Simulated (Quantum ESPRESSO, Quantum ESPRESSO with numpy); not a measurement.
# Carriers in GaAs (2H polytype, cell built by hand), part 6 of 7

Aim: where do the bands of GaAs (2H polytype, cell built by hand) have their extrema, how heavy are electrons and holes, and what Seebeck coefficient follows?

Quantum ESPRESSO 7.5; DFT PBEsol, scalar-relativistic, plane waves, GBRV ultrasoft pseudopotentials.

So far, gap on the ground-state mesh (eV): step 2 (a first look on a coarse mesh) 0.483; step 3 (relaxation) 0.449; step 4 (ground state) 0.450. The relaxed cell has a = 3.986, c = 6.571 Å (conventional setting).

**8. Effective masses**

Central differences along 13 directions give the curvature at each extremum. Two step lengths are used, which the caption names.

bands.in reads:

```
 &control
  verbosity = 'high'
    calculation='bands',
    prefix='x',
    outdir='./tmp',
    pseudo_dir='./pseudo',
 /
 &system
  nbnd = 34
    ibrav=0,
    nat=4,
    ntyp=2,
    ecutwfc=45.0,
    ecutrho=270.0,
    occupations='fixed',
 /
 &electrons
  diago_full_acc = .true.
  diago_thr_init = 1.0d-9
    conv_thr=1.0d-12,
    mixing_beta=0.7,
    electron_maxstep=100,
 /
ATOMIC_SPECIES
 Ga     69.7230  Ga.upf
 As     74.9216  As.upf
CELL_PARAMETERS angstrom
     3.986216431    0.000000000    0.000000000
    -1.993108216    3.452164694    0.000000000
     0.000000000    0.000000000    6.570643311
ATOMIC_POSITIONS crystal
 Ga     0.333333333   0.666666667   0.000518689
 Ga     0.666666667   0.333333333   0.500518689
 As     0.333333333   0.666666667   0.374481311
 As     0.666666667   0.333333333   0.874481311
K_POINTS crystal
 212
   0.000000000  0.000000000  0.000000000 1
   0.005075408 -0.002537704  0.000000000 1
   0.000000000  0.004395433  0.000000000 1
   0.000000000  0.000000000  0.008366003 1
   0.003588856  0.001313612  0.000000000 1
   0.003588856 -0.004902468  0.000000000 1
   0.003588856 -0.001794428  0.005915657 1
   0.003588856 -0.001794428 -0.005915657 1
      [... 204 more points cut here ...]
```

The run is started by

```console
$ OMP_NUM_THREADS=1 mpirun -n 4 pw.x -nk 4 -in bands.in > bands.out
```

Log:

```text
[banner, memory and clock lines left out]
Program PWSCF v.7.5

     Atomic positions and unit cell read from directory:
     ./tmp/x.save/

     Message from routine setup:
     using ibrav=0 with symmetry is DISCOURAGED, use correct ibrav instead

     G-vector sticks info

     bravais-lattice index     =            0
     lattice parameter (alat)  =       7.5329  a.u.
     unit-cell volume          =     610.1785 (a.u.)^3
     number of atoms/cell      =            4
     number of atomic types    =            2
     number of electrons       =        48.00
     number of Kohn-Sham states=           34
     kinetic-energy cutoff     =      45.0000  Ry
     charge density cutoff     =     270.0000  Ry
     Exchange-correlation= SLA  PW   PSX  PSC
                           (   1   4  10   8   0   0   0)

     celldm(1)=   7.532857  celldm(2)=   0.000000  celldm(3)=   0.000000
     celldm(4)=   0.000000  celldm(5)=   0.000000  celldm(6)=   0.000000

     crystal axes: (cart. coord. in units of alat)
               a(1) = (   1.000000   0.000000   0.000000 )
               a(2) = (  -0.500000   0.866025   0.000000 )
               a(3) = (   0.000000   0.000000   1.648341 )

     reciprocal axes: (cart. coord. in units 2 pi/alat)
               b(1) = (  1.000000  0.577350 -0.000000 )
               b(2) = (  0.000000  1.154701  0.000000 )
               b(3) = (  0.000000 -0.000000  0.606671 )

     PseudoPot. # 1 for Ga read from file:
     ./pseudo/Ga.upf
     Pseudo is Ultrasoft + core correction, Zval = 19.0
     Using radial grid of  871 points,  6 beta functions with:
                l(1) =   0
                l(2) =   0
                l(3) =   1
                l(4) =   1
                l(5) =   2
                l(6) =   2
     Q(r) pseudized with  8 coefficients,  rinner =    1.250   1.250   1.250
                                                       1.250   1.250

     PseudoPot. # 2 for As read from file:
     ./pseudo/As.upf
     Pseudo is Ultrasoft + core correction, Zval =  5.0
     Using radial grid of  875 points,  6 beta functions with:
                l(1) =   0
                l(2) =   0
                l(3) =   1
                l(4) =   1
                l(5) =   2
                l(6) =   2
     Q(r) pseudized with  8 coefficients,  rinner =    1.300   1.300   1.300
                                                       1.300   1.300

     atomic species   valence    mass     pseudopotential
     Ga               19.00    69.72300     Ga( 1.00)
     As                5.00    74.92160     As( 1.00)

     12 Sym. Ops. (no inversion) found ( 6 have fractional translation)

   Cartesian axes

     site n.     atom                  positions (alat units)
         1        Ga     tau(   1) = (  -0.0000000   0.5773503   0.0008550  )
         2        Ga     tau(   2) = (   0.5000000   0.2886751   0.8250254  )
         3        As     tau(   3) = (  -0.0000000   0.5773503   0.6172728  )
         4        As     tau(   4) = (   0.5000000   0.2886751   1.4414433  )

   Crystallographic axes

     site n.     atom                  positions (cryst. coord.)
         1        Ga     tau(   1) = (  0.3333333  0.6666667  0.0005187  )
         2        Ga     tau(   2) = (  0.6666667  0.3333333  0.5005187  )
         3        As     tau(   3) = (  0.3333333  0.6666667  0.3744813  )
         4        As     tau(   4) = (  0.6666667  0.3333333  0.8744813  )

     number of k points=   212
                       cart. coord. in units 2pi/alat
        k(    1) = (   0.0000000   0.0000000   0.0000000), wk =   0.0094340
        k(    2) = (   0.0050754   0.0000000   0.0000000), wk =   0.0094340
        k(    3) = (   0.0000000   0.0050754   0.0000000), wk =   0.0094340
        k(    4) = (   0.0000000   0.0000000   0.0050754), wk =   0.0094340
        k(    5) = (   0.0035889   0.0035889   0.0000000), wk =   0.0094340
        k(    6) = (   0.0035889  -0.0035889   0.0000000), wk =   0.0094340
        [...]

                       cryst. coord.
        k(    1) = (   0.0000000   0.0000000   0.0000000), wk =   0.0094340
        k(    2) = (   0.0050754  -0.0025377   0.0000000), wk =   0.0094340
        k(    3) = (   0.0000000   0.0043954   0.0000000), wk =   0.0094340
        k(    4) = (   0.0000000   0.0000000   0.0083660), wk =   0.0094340
        k(    5) = (   0.0035889   0.0013136   0.0000000), wk =   0.0094340
        k(    6) = (   0.0035889  -0.0049025   0.0000000), wk =   0.0094340
        [...]

     Dense  grid:    45665 G-vectors     FFT dimensions: (  40,  40,  72)

     Smooth grid:    24803 G-vectors     FFT dimensions: (  36,  36,  54)

     Dynamical RAM for                 wfc:       1.61 MB

     Dynamical RAM for     wfc (w. buffer):       1.61 MB

     Dynamical RAM for           str. fact:       1.39 MB

     Dynamical RAM for           local pot:       0.00 MB

     Dynamical RAM for          nlocal pot:       3.42 MB

     Dynamical RAM for                qrad:       2.64 MB

     Dynamical RAM for          rho,v,vnew:       4.73 MB

     Dynamical RAM for           G-vectors:       2.80 MB

     Dynamical RAM for          h,s,v(r/c):       0.21 MB

     Dynamical RAM for          <psi|beta>:       0.04 MB

     Dynamical RAM for                 psi:       3.23 MB

     Dynamical RAM for                hpsi:       3.23 MB

     Dynamical RAM for                spsi:       3.23 MB

     Dynamical RAM for      wfcinit/wfcrot:       3.25 MB

     Dynamical RAM for           addusdens:      33.27 MB

     The potential is recalculated from file :
     ./tmp/x.save/charge-density

     Starting wfcs are   32 randomized atomic wfcs +    2 random wfcs

     Band Structure Calculation
     Davidson diagonalization with overlap

     Computing kpt #:     1  of    53 on this pool

     Computing kpt #:     2  of    53 on this pool

     Computing kpt #:     3  of    53 on this pool

     Computing kpt #:     4  of    53 on this pool

     Computing kpt #:     5  of    53 on this pool

     Computing kpt #:     6  of    53 on this pool

     Computing kpt #:     7  of    53 on this pool

     Computing kpt #:     8  of    53 on this pool

     Computing kpt #:     9  of    53 on this pool

     Computing kpt #:    10  of    53 on this pool

     Computing kpt #:    11  of    53 on this pool

     Computing kpt #:    12  of    53 on this pool

     Computing kpt #:    13  of    53 on this pool

     Computing kpt #:    14  of    53 on this pool

     Computing kpt #:    15  of    53 on this pool

     Computing kpt #:    16  of    53 on this pool

[...]
Computing kpt #:    46  of    53 on this pool

     Computing kpt #:    47  of    53 on this pool

     Computing kpt #:    48  of    53 on this pool

     Computing kpt #:    49  of    53 on this pool

     Computing kpt #:    50  of    53 on this pool

     Computing kpt #:    51  of    53 on this pool

     Computing kpt #:    52  of    53 on this pool

     Computing kpt #:    53  of    53 on this pool

     ethr =  1.00E-09,  avg # of iterations = 41.2

     End of band structure calculation

          k = 0.0000 0.0000 0.0000 (  3039 PWs)   bands (ev):

   -86.9859 -86.9851 -86.9844 -86.9844 -86.9839 -86.9839  -7.6783  -7.5962
    -7.5931  -7.5931  -7.5804  -7.5804  -7.5226  -7.5226  -7.5094  -7.5094
    -5.6144  -3.8501   0.4587   5.9801   5.9801   7.0582   7.2471   7.2471
     7.6967   7.8886  10.6892  10.6892  11.0670  12.6174  12.6174  14.3710
    15.2304  15.2304

          k = 0.0051 0.0000 0.0000 (  3039 PWs)   bands (ev):

   -86.9859 -86.9851 -86.9844 -86.9844 -86.9839 -86.9839  -7.6783  -7.5962
    -7.5931  -7.5931  -7.5804  -7.5804  -7.5226  -7.5226  -7.5094  -7.5094
    -5.6142  -3.8500   0.4588   5.9773   5.9796   7.0576   7.2387   7.2468
     7.7048   7.8913  10.6886  10.6897  11.0676  12.6170  12.6182  14.3725
    15.2270  15.2299

          k = 0.0000 0.0051 0.0000 (  3039 PWs)   bands (ev):

   -86.9859 -86.9851 -86.9844 -86.9844 -86.9839 -86.9839  -7.6783  -7.5962
    -7.5931  -7.5931  -7.5804  -7.5804  -7.5226  -7.5226  -7.5094  -7.5094
    -5.6142  -3.8500   0.4588   5.9773   5.9796   7.0576   7.2387   7.2468
     7.7048   7.8913  10.6886  10.6897  11.0676  12.6170  12.6182  14.3725
    15.2270  15.2299

          k = 0.0000 0.0000 0.0051 (  3039 PWs)   bands (ev):

   -86.9859 -86.9851 -86.9844 -86.9844 -86.9839 -86.9839  -7.6783  -7.5963
    -7.5931  -7.5931  -7.5804  -7.5804  -7.5225  -7.5225  -7.5094  -7.5094
    -5.6142  -3.8507   0.4597   5.9802   5.9802   7.0497   7.2468   7.2468
     7.7046   7.8888  10.6895  10.6895  11.0667  12.6168  12.6168  14.3717
    15.2311  15.2311

     [... levels at further points cut ...]
          k = 0.0110-0.0110-0.0110 (  3049 PWs)   bands (ev):

   -86.9860 -86.9853 -86.9845 -86.9844 -86.9840 -86.9839  -7.6783  -7.5963
    -7.5933  -7.5930  -7.5804  -7.5804  -7.5226  -7.5225  -7.5094  -7.5094
    -5.6115  -3.8511   0.4641   5.9550   5.9766   7.0067   7.1909   7.2430
     7.7931   7.9144  10.6851  10.6953  11.0708  12.6120  12.6227  14.3880
    15.2022  15.2281

     XML data file, pseudopotentials, collected wavefunctions
```

Wall time 85 s (4 MPI ranks of Intel Xeon at 2.70GHz, shared host); peak memory 0.1 GiB; 5.6 min of CPU time.

This step gave:

- gap: 0.4496 eV
- least direct gap at the extrema: 0.4496 eV

Principal masses from central differences at 0.008 and 0.03 1/Å; none where several bands meet, where no mass tensor could be fitted or where the gap at the point is too small for a parabola; 0.04 and 0.08 1/Å away from Γ, extrapolated to zero step, since the plane-wave count jumps with k. Band extrema:

| band | point | k1 | k2 | k3 | valleys in the zone | degeneracy | E - E_VBM (eV) | direct gap there (eV) | m1 (m_e) | m2 (m_e) | m3 (m_e) | DOS mass of one valley (m_e) | conductivity mass (m_e) | non-parabolicity (1/eV) |
| --- | --- | --- | --- | --- | --- | --- | --- | --- | --- | --- | --- | --- | --- | --- |
| conduction | Γ | 0 | 0 | 0 | 1 | 1 | 0.4496 | 0.4496 | 0.0298 | 0.0298 | 0.0306 | 0.0301 | 0.0301 | 1.9 |
| conduction | (0,-0.5,0.38) | 0 | 0.5 | 0.3756 | 6 | 1 | 0.9621 | 2.793 | 0.173 | 0.19 | 4.18 | 0.516 | 0.266 | - |
| conduction | M | 0 | 0.5 | 0 | 3 | 1 | 1.219 | 2.455 | 0.12 | 1.28 | 1.45 | 0.607 | 0.306 | 0.45 |
| valence | Γ | 0 | 0 | 0 | 1 | 2 | 0 | 0.4496 | - | - | - | - | - | - |

Cartesian directions of the cell. Directional masses, by row:

| band | point | branch from the edge | offset from the edge (eV) | m along 100 (m_e) | m along 010 (m_e) | m along 001 (m_e) | m along 110 (m_e) | m along 101 (m_e) | m along 011 (m_e) | m along 111 (m_e) |
| --- | --- | --- | --- | --- | --- | --- | --- | --- | --- | --- |
| conduction | Γ | 1 | 0 | 0.0298 | 0.0298 | 0.0307 | 0.0298 | 0.0302 | 0.0302 | 0.0301 |
| conduction | (0,-0.5,0.38) | 1 | 0 | 0.19 | 4.22 | 0.173 | 0.364 | 0.181 | 0.332 | 0.266 |
| conduction | M | 1 | 0 | 0.12 | 1.45 | 1.29 | 0.222 | 0.22 | 1.36 | 0.306 |
| valence | Γ | 1 | 0 | 0.84 | 0.853 | 0.807 | 0.847 | 0.825 | 0.828 | 0.833 |
| valence | Γ | 2 | 0 | 0.029 | 0.029 | 0.807 | 0.029 | 0.0569 | 0.0569 | 0.0432 |

The refined gap is 0.450 eV, within a few meV of the value on the ground-state mesh.

**9. Boltzmann transport at constant relaxation time**

The bands are interpolated by star functions and summed on a fine mesh. With rigid bands and one relaxation time τ, the Seebeck coefficient is free of τ and the conductivities scale with it.

This step: DFT PBEsol, scalar-relativistic, plane waves, GBRV ultrasoft pseudopotentials (Quantum ESPRESSO with numpy post-processing).

Numbers from this step:

| Quantity | Value |
| --- | --- |
| hole density-of-states mass at 300 K | 0.929 m_e, all valleys |
| electron density-of-states mass at 300 K | 0.069 m_e, all valleys; rough where light |
| gap used | 0.4496 eV |

[end of part 6 of 7]

[Launcher and loader lines and one remark on files are left out of these logs.]

[Logs are printed without paths, hosts, clocks, repeated set-up lines and the standing remarks that a program may print on its own settings, such as how far it seeks lower states.]

[Hosts, paths, dates, database ids (printed as entryN), source tags and the programs' standing remarks are cut or masked in the printed files.]
